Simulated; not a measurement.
Entries from a set of simulations; values are calculated unless marked as measured.

## Simulated STM of Fe monolayer on Hf(0001), started antiferromagnetic

The cell holds 10 atoms: 8 Hf and 2 Fe. Its edges and angles: a = 6.400 Å, b = 3.200 Å, c = 26.752 Å, α = 90.0°, β = 90.0°, γ = 60.0°. Vacuum lies along c.

| Property | Result |
| --- | --- |
| method | plane-wave DFT, PBE, built-in PAW; Tersoff-Hamann images (and 1 further level or step) |
| program | unnamed code |
| settings of one run | cutoff 420 eV, 12×24×1 k-mesh, Fermi-Dirac occupations, smearing width 0.05 eV, collinear spin, surface Fe monolayer on Hf(0001), started antiferromagnetic, biases (-0.3, -1, -2, 0.3, 1, 2) V, heights (3, 5) Å, PAW set soft 2, starting moments 0 0 0 0 0 0 0 0 3 -3 μB |
| cost | 4 runs, 2.3 h in all on 4 threads of Arm Neoverse V1, shared host (the runs of this entry) |
| notes | In doubt: warnings of the run leave room for a lower electronic state (in some of the runs), so energies may not be the lowest and differences between runs may mislead. The run is spin-polarised, with a total moment of 0.16 μB a cell (absolute 4.65). The program’s warnings: other magnetic order, slots ram shed and xc potential rough in thin density. The in-plane cell was held at the value typed in, not relaxed. Spin-orbit coupling is left out, which matters for the bands of elements this heavy. The program flags that a lower electronic or magnetic state may exist in some of these runs, so differences between them are in doubt. |
| work function | 4.18 eV |
| filled states, sample bias -0.3 V, setpoint the mean density at 3 Å | corrugation 0.36 Å, highest over Fe |
| filled states, sample bias -0.3 V, setpoint the mean density at 5 Å | corrugation 0.23 Å, highest 1.1 Å off the nearest upper atom (Fe) |
| filled states, sample bias -1 V, setpoint the mean density at 3 Å | corrugation 0.24 Å, highest over Fe |
| filled states, sample bias -1 V, setpoint the mean density at 5 Å | corrugation 0.13 Å, highest over Fe |
| filled states, sample bias -2 V, setpoint the mean density at 3 Å | corrugation 0.31 Å, highest over Fe |
| filled states, sample bias -2 V, setpoint the mean density at 5 Å | corrugation 0.15 Å, highest over Fe |
| empty states, sample bias +0.3 V, setpoint the mean density at 3 Å | corrugation 0.55 Å, highest over Fe |
| empty states, sample bias +0.3 V, setpoint the mean density at 5 Å | corrugation 0.27 Å, highest over Fe |
| empty states, sample bias +1 V, setpoint the mean density at 3 Å | corrugation 0.68 Å, highest 0.8 Å off the nearest upper atom (Fe) |
| empty states, sample bias +1 V, setpoint the mean density at 5 Å | corrugation 0.36 Å, highest 0.8 Å off the nearest upper atom (Fe) |
| empty states, sample bias +2 V, setpoint the mean density at 3 Å | corrugation 0.66 Å, highest over Fe |
| empty states, sample bias +2 V, setpoint the mean density at 5 Å | corrugation 0.29 Å, highest over Fe |

The bright spots lie over Fe or, by bias and height, over a point to the side of Fe in the filled states and over Fe or, by bias and height, over a point to the side of Fe in the empty states, with corrugations from 0.13 to 0.68 Å. Atoms moved by up to 1.6 Å in the relaxation, so the end structure is to be read from its coordinates and not from the name.

[Hosts, paths, dates, database ids (printed as entryN), source tags and the programs' standing remarks are cut or masked in the printed files.]
